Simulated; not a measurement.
## 1 ML Co on Au(111), fcc site, 3 substrate layers: exchange against strain, a fit and a prediction

One exchange coupling of 1 ML Co on Au(111), fcc site, 3 substrate layers was computed for several values of in-plane strain. Fit a simple law to all rows but one, and predict the row left out.

Calculated with an electronic-structure code; PBE; plane-wave spin-polarised DFT, collinear, PAW, exchange couplings from one run's states; PAW set soft_1.

In doubt: warnings of the run leave room for a lower electronic state (in some of the runs), so energies may not be the lowest and differences between runs may mislead.

### 1. The structure

The cell holds 4 atoms: 3 Au and 1 Co. Cell: a = 2.878 Å, b = 2.878 Å, c = 20.814 Å, α = 90.0°, β = 90.0°, γ = 120.0°. pseudomorphic film on a typed substrate lattice, hard-sphere layer spacings, unrelaxed, 14 A of vacuum. Vacuum lies along c.

### 2. The reference run

Input file input.yaml:

```yaml
crystal:
  lattice:
    - [2.877925, 0.0, 0.0]
    - [-1.438962, 2.492356, 0.0]
    - [0.0, 0.0, 20.813798]
  atoms:
    - { symbol: Au, position: [0.0, 0.0, 0.336315] }
    - { symbol: Au, position: [0.666667, 0.333333, 0.449212] }
    - { symbol: Au, position: [0.333333, 0.666667, 0.562109] }
    - { symbol: Co, position: [0.0, 0.0, 0.663685], spin: 2.0 }
magnetization:
  spin_polarized: true
kpoints:
  mp_grid: { grid: [16, 16, 1] }
  band_path:
    path:
      - [0.0, 0.0, 0.0]
      - [0.5000000338, 7.08e-08, 0.0]
      - [0.3333333558, 0.3333333816, 0.0]
      - [0.0, 0.0, 0.0]
    npoints: 11
hamiltonian:
  xc: pbe
  pseudopotentials: { kind: paw, paw: { folder: soft_1 } }
scf:
  occupations: { method: fermi_dirac, width: 0.1 }
  lower_state_search: "off"
output:
  write_bands: true
  eigenstates:
    nscf_kmesh: { grid: [24, 24, 1] }
    top_band: c74
    exchange_couplings: { magnetic: [{ species: Co }] }
checkpoint:
  read: ground.run
```

Run with:

```bash
> dft run input.yaml --threads 4 --pin off --max-ram 8192MiB --backend cpu --events-out ev --progress --plain --runs-dir out
```

Numbers of over 12 decimals in the logs are rounded to 6 here.

Log:

```text
[...]
k-point 0 ↑: bands = [... 33 lower, 3.3805, 3.3805, 3.5154, 3.5154, 3.9260, 3.9260, 4.5794, 5.8816, ... 5 higher]
  k-point 1 ↑: bands = [... 33 lower, 3.2380, 3.3890, 3.4927, 3.5309, 3.8519, 3.9305, 4.8127, 6.1912, ... 5 higher]
  k-point 2 ↑: bands = [... 33 lower, 3.2797, 3.4049, 3.4760, 3.5835, 3.8448, 3.9434, 5.2880, 6.9327, ... 5 higher]
  k-point 29 ↓: bands = [... 33 lower, 5.0007, 5.3468, 5.6919, 7.8484, 8.6799, 8.9514, 9.5631, 10.1910, ... 5 higher]
[key lines of the parts left out:]
SCF converged after 3 iterations
Magnetization: 1.9358 μB (37.9679 up, 36.0321 down)
Free energy (F): -44577.854293 eV
Fermi energy:    5.559433 eV
```

Wall time 6.6 min (4 threads of Arm Neoverse V2, shared host); peak memory 2.8 GiB; 26 min of CPU time.

The state is ferromagnetic, the couplings are taken by the formula for constrained moments, and E = −Σ J_ij e_i·e_j over ordered pairs of unit vectors. The series follows the Co–Co pairs at 2.88 Å that are the strongest in this run. The other runs scale the plane of the sheet and the atoms with it by 1 + ε, without relaxing, and converge the same order anew.

### 3. The series

| strain ε (%) | J (meV) | mean-field temperature (K) | largest moment (μB) | cheapest rotation on the mesh | gap |
| --- | --- | --- | --- | --- | --- |
| -4 | 18.76 | 946 | 1.93 | not negative | none |
| -2 | ? | ? | ? | ? | ? |
| 0 | 17.14 | 862 | 2.00 | not negative | none |
| +2 | 15.98 | 813 | 2.02 | not negative | none |
| +4 | 14.67 | 751 | 2.04 | not negative | none |

The cheapest rotation is the lowest energy of a small turn of the moments; a negative one marks a state that is not the lowest by its couplings. Wanted: J at strain ε = -2 %.

### 4. The fit

J is a net of several terms, and no law is assured; as a first guess try a power of the distance, |J| ∝ d^(−n), a straight line of ln|J| against ln(1 + ε): ln|J| = a + b ln(1 + ε), with n = −b.

| x = ln(1 + ε) | y = ln\|J\| | x − x̄ | y − ȳ | fit |
| --- | --- | --- | --- | --- |
| -0.04082 | 2.932 | -0.0454 | 0.124 | 2.944 |
| 0 | 2.841 | -0.00455 | 0.0338 | 2.821 |
| 0.01980 | 2.771 | 0.0153 | -0.0362 | 2.762 |
| 0.03922 | 2.686 | 0.0347 | -0.122 | 2.703 |

With x̄ = 0.004550 and ȳ = 2.808, least squares gives b = Σ(x − x̄)(y − ȳ)/Σ(x − x̄)² = -3.006 and a = ȳ − b x̄ = 2.821. At x = -0.02020 the line gives y = 2.882, so J = 17.8 meV.

### 5. Summary of results

```yaml
j_predicted_by_the_fit: 17.8 meV
j_of_the_withheld_run: 18.0 meV
mean_field_temperature_of_the_withheld_run: 902 K
largest_moment_of_the_withheld_run: 1.97 μB
its_cheapest_rotation_and_gap: not negative, none
```

In words: The fit predicts 17.8 meV, and the withheld run gave 18.0 meV: a miss of 1.0 %. The line holds the rows used within 2 % of J. The mean exponent is n = 3.0; between neighbouring rows it runs from 2.2 to 4.4. In 5 of the 5 runs the program gave no Tyablikov temperature (low dimensional).

To bear in mind: Computed site moments are counted inside spheres whose size follows the cell. Atoms were strained with the cell and not relaxed. Temperatures are mean-field values for classical spins, which lie above the model's own transition. Against total energies, these couplings put the other orders at 148 meV («antiferro q=(0,1/2,0) +−», self-consistent 126) a magnetic atom above «ferro +» (free energies at a smearing of 0.1 eV; pairs out to 10.0 Å, the last 1 Å of which moves the sums by up to 1.0e-4 meV; q in fractions of the reciprocal vectors of the smallest cell). The program's own search for lower states was off in the run that this rests on.

[Logs and program files are shortened in this print: banners, set-up blocks, solver, clock and traceback lines can be left out without a mark of their own.]

[Logs are printed without paths, hosts, clocks, repeated set-up lines and the standing remarks that a program may print on its own settings, such as how far it seeks lower states.]

[Hosts, paths, dates, database ids (printed as entryN), source tags and the programs' standing remarks are cut or masked in the printed files.]

[Where a cell is said to come from a database of computed structures, the database is the Materials Project.]
